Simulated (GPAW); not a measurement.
## Zr2CCl2 MXene monolayer: simulated STM images

Wanted: filled- and empty-state images of Zr2CCl2 MXene monolayer, with its work function.

Program: GPAW 26.7.0. Level of theory: GPAW, PAW setups; layer in a repeated cell with vacuum, relaxation of atoms and in-plane cell, in the first sound run; inputs show where later runs differ. Results are calculated unless marked as measured.

This is a report of a sequence of runs, with most program output left out.

### 1. The starting structure

The cell holds 5 atoms: 2 Cl, 2 Zr and 1 C. Cell: a = 3.289 Å, b = 3.289 Å, c = 22.133 Å, α = 90.0°, β = 90.0°, γ = 120.0°. Vacuum lies along c.

### 2. Relaxing the atoms

Forces are removed first; all later runs use this geometry.

File run.py:

```python
import json
import numpy as np
from ase import Atoms
from ase.filters import FrechetCellFilter
from ase.optimize import BFGS
from gpaw import GPAW, PW

slab = Atoms(
    ['Cl', 'Zr', 'C', 'Zr', 'Cl'],
    positions=[
        [-0.00000, 1.89891, 8.00000],
        [1.64450, 0.94945, 9.76867],
        [0.00000, 0.00000, 11.06642],
        [-0.00000, 1.89891, 12.36417],
        [1.64450, 0.94945, 14.13284]],
    cell=[[3.289, 0.0, 0.0], [-1.6445, 2.84836, 0.0], [0.0, 0.0, 22.1328]],
    pbc=[True, True, True])

slab.calc = GPAW(mode=PW(600), xc='PBE', kpts={'size': (12, 12, 1), 'gamma': True},
                 occupations={'name': 'fermi-dirac', 'width': 0.05}, nbands='160%',
                 convergence={'density': 1e-05}, maxiter=200,
                 symmetry={'tolerance': 1e-3}, txt='slab.txt')
result = {}
# The in-plane cell is free; stress needs a cell that repeats along all three vectors
path = []
opt = BFGS(FrechetCellFilter(slab, mask=[1, 1, 0, 0, 0, 1]), maxstep=0.2)
opt.attach(lambda: path.append((slab.get_potential_energy(), slab.positions.tolist(), slab.get_forces().tolist())))
result['relaxed'] = bool(opt.run(fmax=0.02, steps=45))
result['path'] = path
result['cell'] = slab.cell.tolist()
print('in-plane lattice', slab.cell.cellpar().round(4)[[0, 1, 5]])
energy = slab.get_potential_energy()
fermi = slab.calc.get_fermi_level()
v = slab.calc.get_electrostatic_potential().mean((0, 1)) - fermi
n = slab.calc.get_pseudo_density().mean((0, 1))
L = slab.cell[2, 2]
z = np.arange(len(v)) * L / len(v)
low, high = slab.positions[:, 2].min(), slab.positions[:, 2].max()
below, above = np.interp([low - 5.8, high + 5.8], z, v)
slopes = [np.interp(x, z, np.gradient(v, z)) for x in (low - 5.8, high + 5.8)]
eps = np.array([[slab.calc.get_eigenvalues(k, s) for k in range(len(slab.calc.get_ibz_k_points()))]
                for s in range(slab.calc.get_number_of_spins())]) - fermi
top, bottom = eps[eps < 0].max(), eps[eps > 0].min()
dipole = slab.get_dipole_moment()[2]
print(f'energy {energy:.4f} eV, Fermi level {fermi:.4f} eV, dipole {dipole:.5f} e A')
print(f'potential 5.8 A off the faces, from the Fermi level: lower {below:.4f} eV, upper {above:.4f} eV')
print(f'slope of the potential there: lower {slopes[0]:.5f}, upper {slopes[1]:.5f} eV/A')
print(f'nearest levels on the mesh: {top:.4f} and {bottom:.4f} eV')
print('magnetic moment', round(slab.get_magnetic_moment(), 3))
result.update(energy=energy, fermi=fermi, dipole=dipole, below=below, above=above, slopes=slopes, edges=[top, bottom],
              z=z.tolist(), v=v.tolist(), n=n.tolist(), positions=slab.positions.tolist(),
              forces=slab.get_forces(apply_constraint=False).tolist(), moments=slab.get_magnetic_moments().tolist())
json.dump(result, open('result.json', 'w'))
```

Launch:

```sh
$ OMP_NUM_THREADS=1 OPENBLAS_NUM_THREADS=1 python run.py
```

The job ended after 5.1 min (1 thread of AMD EPYC 9B45 (Zen 5), shared host; peak memory 0.51 GiB).

This step gave:

```yaml
dipole_along_the_normal: 7.04e-4 e·Å
levels_nearest_the_fermi_level_on_the_mesh: -0.1563, 0.01535 eV from the Fermi level
```

The electrostatic potential energy of an electron (without an applied field's), less the Fermi level, planar mean oscillates, so the rows of the table below give means over windows of 1.76 Å about each position, cut where the curve ends. Its maxima inside the range that stand out by 2 % of the span (Å: eV): 8.9: -3.88, 10.6: -7.72, 11.5: -7.72, 13.3: -3.89. Its minima: 8.1: -16.6, 9.8: -19.9, 11.1: -10.7, 12.3: -19.9, 14.1: -16.6.

Electrostatic potential energy of an electron (without an applied field's), less the Fermi level, planar mean against z; means over each step:

```tsv
z (Å)	electrostatic potential energy of an electron (without an applied field's), less the Fermi level, planar mean (eV)
0.88	4.32
2.64	4.32
4.40	4.33
6.16	4.12
7.92	-6.82
9.68	-12.3
11.44	-11.4
13.20	-10.3
14.96	-0.944
16.72	4.30
18.48	4.32
20.24	4.32
22.00	4.32
```

The pseudo valence density, planar mean oscillates, so the rows of the table below give means over windows of 1.41 Å about each position, cut where the curve ends. Its maxima inside the range that stand out by 2 % of the span (Å: e/Å³): 8.4: 0.488, 9.8: 1.06, 12.3: 1.06, 13.7: 0.488. Its minima: 9.0: 0.295, 11.1: 0.496, 13.2: 0.295.

Table of pseudo valence density, planar mean by z; means over each step:

z (Å), pseudo valence density, planar mean (e/Å³) and a bar:
```
     3.52       0.00 
     4.93       0.00 
     6.34       0.02 #
     7.75       0.36 ###############
     9.16       0.52 #####################
    10.57       0.63 ##########################
    11.98       0.74 ##############################
    13.39       0.41 #################
    14.80       0.23 #########
    16.21       0.00 
    17.62       0.00
```

The relaxation lowered the energy of the cell by 0.356 eV (energies extrapolated to zero smearing; the optimiser's log prints free energies). The largest force left on a free atom is 0.0059 eV/Å.

### 3. Plane waves, PBE

The work function is the vacuum plateau of the electrostatic potential less the Fermi level; a dipole layer lets the two faces have plateaus of their own.

This step: GPAW, PAW setups; slab in vacuum (GPAW 26.7.0).

The cell differs from the one that the last finished run ended in (c 22.133 → 21.968 Å).

File run.py:

```python
import json
import numpy as np
from ase import Atoms
from ase.dft.stm import STM
from gpaw import GPAW, PW

slab = Atoms(
    ['Cl', 'Zr', 'C', 'Zr', 'Cl'],
    positions=[
        [0.00000, 1.98339, 8.00000],
        [1.71766, 0.99169, 9.78917],
        [0.00000, -0.00000, 10.98407],
        [0.00000, 1.98339, 12.17897],
        [1.71766, 0.99169, 13.96814]],
    cell=[[3.43532, 0.0, 0.0], [-1.71766, 2.97508, 0.0], [0.0, 0.0, 21.9681]],
    pbc=[True, True, False])

slab.calc = GPAW(mode=PW(500), xc='PBE', kpts={'size': (12, 12, 1), 'gamma': True},
                 occupations={'name': 'fermi-dirac', 'width': 0.05}, nbands='160%',
                 convergence={'density': 1e-05}, maxiter=200,
                 poissonsolver={'dipolelayer': 'xy'},
                 symmetry={'tolerance': 1e-3}, txt='slab.txt')
result = {}
energy = slab.get_potential_energy()
fermi = slab.calc.get_fermi_level()
v = slab.calc.get_electrostatic_potential().mean((0, 1)) - fermi
n = slab.calc.get_pseudo_density().mean((0, 1))
L = slab.cell[2, 2]
z = np.arange(len(v)) * L / len(v)
low, high = slab.positions[:, 2].min(), slab.positions[:, 2].max()
below, above = np.interp([low - 5.8, high + 5.8], z, v)
slopes = [np.interp(x, z, np.gradient(v, z)) for x in (low - 5.8, high + 5.8)]
eps = np.array([[slab.calc.get_eigenvalues(k, s) for k in range(len(slab.calc.get_ibz_k_points()))]
                for s in range(slab.calc.get_number_of_spins())]) - fermi
top, bottom = eps[eps < 0].max(), eps[eps > 0].min()
dipole = slab.get_dipole_moment()[2]
print(f'energy {energy:.4f} eV, Fermi level {fermi:.4f} eV, dipole {dipole:.5f} e A')
print(f'potential 5.8 A off the faces, from the Fermi level: lower {below:.4f} eV, upper {above:.4f} eV')
print(f'slope of the potential there: lower {slopes[0]:.5f}, upper {slopes[1]:.5f} eV/A')
print(f'nearest levels on the mesh: {top:.4f} and {bottom:.4f} eV')
print('magnetic moment', round(slab.get_magnetic_moment(), 3))
result.update(energy=energy, fermi=fermi, dipole=dipole, below=below, above=above, slopes=slopes, edges=[top, bottom],
              z=z.tolist(), v=v.tolist(), n=n.tolist(), positions=slab.positions.tolist(),
              forces=slab.get_forces(apply_constraint=False).tolist(), moments=slab.get_magnetic_moments().tolist())

# Images need the states of the whole zone, up to time reversal
slab.calc = slab.calc.fixed_density(symmetry={'point_group': False}, txt='states.txt', nbands='250%',
                                    convergence={'bands': 'CBM+1.3'})
stm = STM(slab)
result['stm'] = []
for bias in [-1.0, 1.0]:
    height = high + 3.0
    current = stm.get_averaged_current(bias, height)
    x, y, h = stm.scan(bias, current)
    i, f = divmod(height / L * stm.ldos.shape[2], 1)
    I = abs((1 - f) * stm.ldos[:, :, int(i)] + f * stm.ldos[:, :, int(i) + 1])
    print(f'bias {bias} V: mean current at 3.0 A {current:.4e}, corrugation {np.ptp(h):.4f} A')
    result['stm'].append(dict(bias=bias, current=current, h=(h - high).tolist(), I=I.tolist()))
json.dump(result, open('result.json', 'w'))
```

Run time: 2.2 min. Hardware: 1 thread; peak memory 0.81 GiB.

This step gave:

```yaml
dipole_along_the_normal: 7.00e-4 e·Å
levels_nearest_the_fermi_level_on_the_mesh: -0.1562, 0.01524 eV from the Fermi level
upper_work_function: 4.319 eV
lower_work_function: 4.331 eV
corrugation_minus_1: 0.4016 Å
corrugation_1: 0.2485 Å
```

Table of electrostatic potential energy of an electron (without an applied field's), less the Fermi level, planar mean by z:

```tsv
z (Å)	electrostatic potential energy of an electron (without an applied field's), less the Fermi level, planar mean (eV)
0.0	4.32
0.5	4.33
1.0	4.33
1.5	4.33
2.0	4.33
2.5	4.33
3.0	4.33
3.5	4.33
4.0	4.33
4.5	4.33
5.0	4.33
5.5	4.32
6.0	4.28
6.5	4.07
7.0	2.86
7.5	-3.45
8.0	-16.4
8.5	-6.00
9.0	-5.47
9.5	-16.2
10.0	-17.6
10.5	-8.02
11.0	-10.6
11.5	-8.29
12.0	-18.2
12.5	-15.4
13.0	-5.06
13.5	-6.63
14.0	-16.4
14.5	-2.76
15.0	3.01
15.5	4.08
16.0	4.27
16.5	4.31
17.0	4.32
17.5	4.32
18.0	4.32
18.5	4.32
19.0	4.32
19.5	4.32
20.0	4.32
20.5	4.32
21.0	4.32
21.5	4.32
```

The pseudo valence density, planar mean oscillates, so the rows of the table below give means over windows of 1.65 Å about each position, cut where the curve ends. Its maxima inside the range that stand out by 2 % of the span (Å: e/Å³): 8.2: 0.491, 9.9: 1.04, 12.1: 1.04, 13.7: 0.491. Its minima: 9.0: 0.296, 11.0: 0.496, 13.0: 0.296.

Table of pseudo valence density, planar mean by z; means over each step:

```tsv
z (Å)	pseudo valence density, planar mean (e/Å³)
4.12	1.7e-5
5.77	0.00439
7.42	0.280
9.07	0.553
10.72	0.580
12.37	0.656
14.02	0.390
15.67	0.0261
17.32	9.5e-5
```

Tip height over the top atom over a1 and a2. Sample bias -1 V, constant current at the mean current 3.0 Å over the top atom.

Ten even steps from '_' (2.75 Å) to '@' (3.15 Å):
```
++++++++++++++++++++++++++++++++++++
++++======--------------======++++++
++++====--::::::::::::--====++++++++
++++==--::..........::--==++++++**++
++++--::..________..::--++++********
**++--::..______..::--++****######**
**++--::..____..::--++**############
**++--::..__..::--++**####%%%%%%####
**++--::....::--++**##%%%%@@@@%%%%##
**++--::::::--++**##%%@@@@@@@@@@%%##
**++--------++**##%%@@@@@@@@@@@@%%##
**++======++**####%%@@@@@@@@@@%%####
++++====++++**##%%@@@@@@@@@@@@%%##**
++++==++++**####%%@@@@@@@@@@%%####**
++++++++++**####%%%%@@@@%%%%####**++
++++++++****######%%%%%%######****++
++++++++++****############****++++++
++++++++++++**************++++++++++
```
Columns: a1 from 0 to 0.944; rows upwards: a2 from 0 to 0.944.

Local density of states summed over the bias window over a1 and a2. Sample bias -1 V, constant height 3.0 Å over the top atom.

Ten even steps from '0' (3.07 × 1e-6 arbitrary) to '9' (8.18 × 1e-6 arbitrary):
```
333333333333333333
333222222222223333
332211111111223333
332110000011233343
332100000012334444
432100000123445554
432100001234566665
432100012345677765
432100123456788765
432111234578999875
432112345689999865
432223456799999765
332233467899998764
333334567899987654
333334567788776543
333344566676665443
333334455555544333
333333444444433333
```
Columns: a1 from 0 to 0.944; rows upwards: a2 from 0 to 0.944.

Tip height over the top atom over a1 and a2. Sample bias 1 V, constant current at the mean current 3.0 Å over the top atom.

Ten even steps from '_' (2.87 Å) to '@' (3.12 Å):
```
--------====================--------
------------------------------------
==------::::::....::::::------======
====--::::....__....::::--==========
====--::..________..::--====++++++++
++==--::..______..::--==++++******++
++==--..________..--==++****####****
++==--....__....--==++**##########**
++==--::....::--==++**##%%%%%%%%##**
++==--::::::--==++**##%%@@@@@@%%##**
++==--::::--==++**##%%@@@@@@@@%%##**
++==------==++**##%%@@@@@@@@@@%%##**
====----====++**##%%@@@@@@@@%%##**++
==------==++**####%%@@@@@@%%####**++
==----====++**####%%%%%%%%####**++==
------====++****##########****++====
------====++++************++++====--
------======++++++++++++++======----
```
Columns: a1 from 0 to 0.944; rows upwards: a2 from 0 to 0.944.

Local density of states summed over the bias window over a1 and a2. Sample bias 1 V, constant height 3.0 Å over the top atom.

Values in units of 1e-5 arbitrary, 12 rows by 16 columns, each cell a mean:
```
1.4 1.4 1.4 1.4 1.4 1.4 1.4 1.4 1.4 1.4 1.4 1.4 1.4 1.4 1.4 1.4
1.4 1.4 1.4 1.3 1.3 1.3 1.3 1.3 1.3 1.3 1.3 1.4 1.4 1.4 1.4 1.4
1.4 1.4 1.3 1.3 1.3 1.2 1.2 1.2 1.3 1.3 1.4 1.4 1.4 1.5 1.5 1.5
1.5 1.4 1.3 1.3 1.2 1.2 1.2 1.2 1.3 1.4 1.4 1.5 1.5 1.6 1.6 1.5
1.5 1.4 1.3 1.3 1.2 1.2 1.2 1.3 1.4 1.5 1.6 1.7 1.7 1.7 1.7 1.6
1.5 1.4 1.3 1.3 1.3 1.3 1.3 1.4 1.5 1.6 1.7 1.8 1.8 1.8 1.7 1.6
1.5 1.4 1.3 1.3 1.3 1.4 1.4 1.6 1.7 1.8 1.9 1.9 1.9 1.9 1.8 1.6
1.5 1.4 1.4 1.3 1.4 1.4 1.5 1.7 1.8 1.9 2.0 2.0 1.9 1.8 1.7 1.6
1.4 1.4 1.4 1.4 1.4 1.5 1.6 1.8 1.9 1.9 1.9 1.9 1.9 1.8 1.7 1.5
1.4 1.4 1.4 1.4 1.5 1.6 1.7 1.8 1.8 1.9 1.9 1.8 1.7 1.7 1.6 1.5
1.4 1.4 1.4 1.4 1.5 1.6 1.6 1.7 1.7 1.7 1.7 1.6 1.6 1.5 1.5 1.4
1.4 1.4 1.4 1.4 1.5 1.5 1.5 1.6 1.6 1.6 1.5 1.5 1.5 1.4 1.4 1.4
```
Columns: a1 from 0 to 0.944; rows upwards: a2 from 0 to 0.944.

The potential is flat to 5.7e-5 eV/Å where it is read, so the vacuum is wide enough.

### 4. A changed run

One more run, with changed settings.

Changes to run.py since step 3:

```diff
@@ -3,4 +3,4 @@
 from ase import Atoms
-from ase.dft.stm import STM
 from gpaw import GPAW, PW
+from gpaw.external import ConstantElectricField
 
@@ -19,4 +19,5 @@
                  occupations={'name': 'fermi-dirac', 'width': 0.05}, nbands='160%',
-                 convergence={'density': 1e-05}, maxiter=200,
+                 convergence={'density': 1e-05}, maxiter=100,
                  poissonsolver={'dipolelayer': 'xy'},
+                 external=ConstantElectricField(3.0, [0, 0, 1]),
                  symmetry={'tolerance': 1e-3}, txt='slab.txt')
@@ -44,16 +45,2 @@
               forces=slab.get_forces(apply_constraint=False).tolist(), moments=slab.get_magnetic_moments().tolist())
-
-# Images need the states of the whole zone, up to time reversal
-slab.calc = slab.calc.fixed_density(symmetry={'point_group': False}, txt='states.txt', nbands='250%',
-                                    convergence={'bands': 'CBM+1.3'})
-stm = STM(slab)
-result['stm'] = []
-for bias in [-1.0, 1.0]:
-    height = high + 3.0
-    current = stm.get_averaged_current(bias, height)
-    x, y, h = stm.scan(bias, current)
-    i, f = divmod(height / L * stm.ldos.shape[2], 1)
-    I = abs((1 - f) * stm.ldos[:, :, int(i)] + f * stm.ldos[:, :, int(i) + 1])
-    print(f'bias {bias} V: mean current at 3.0 A {current:.4e}, corrugation {np.ptp(h):.4f} A')
-    result['stm'].append(dict(bias=bias, current=current, h=(h - high).tolist(), I=I.tolist()))
 json.dump(result, open('result.json', 'w'))
```

It took 3.2 min on 1 thread; peak memory 0.62 GiB.

The run finished. A setting was moved off its sound value on purpose, so it serves as a test and not as the result.

The fault put into the input: a field far too strong (field = 3.0).

The two runs compared:

```tsv
quantity	this run	sound run	difference
dipole along the normal (e·Å)	2.0647	6.997e-4	2.06
```

One result that differs is the dipole along the normal, 2.06 e·Å against 7.0e-4 e·Å.

### 5. Results

| Item | Value |
| --- | --- |
| work function, upper and lower face | 4.319 and 4.331 eV |
| dipole along the normal | 7.0e-4 e Å |
| corrugation at -1 V | 0.402 Å |
| corrugation at 1 V | 0.249 Å |

What this shows: The corrugation at constant current is largest at -1 V, where the tip height varies by 0.40 Å over the cell. Negative sample bias images filled states, positive bias empty ones. The images are of Tersoff-Hamann type: an s-wave tip, no tip-sample forces, heights closer than in a microscope. The starting lattice was a guess from atomic radii; the relaxation moved it by 4 %. The small printed dipole stands for a step of -12 meV from the lower to the upper face, and the probes find -12 meV; values this small are near the numerical noise of both. The layer's cell and atoms come from the relaxation; spin-orbit coupling and temperature are left out.

[Logs are printed without paths, hosts, clocks, repeated set-up lines and the standing remarks that a program may print on its own settings, such as how far it seeks lower states.]

[Hosts, paths, dates, database ids (printed as entryN), source tags and the programs' standing remarks are cut or masked in the printed files.]
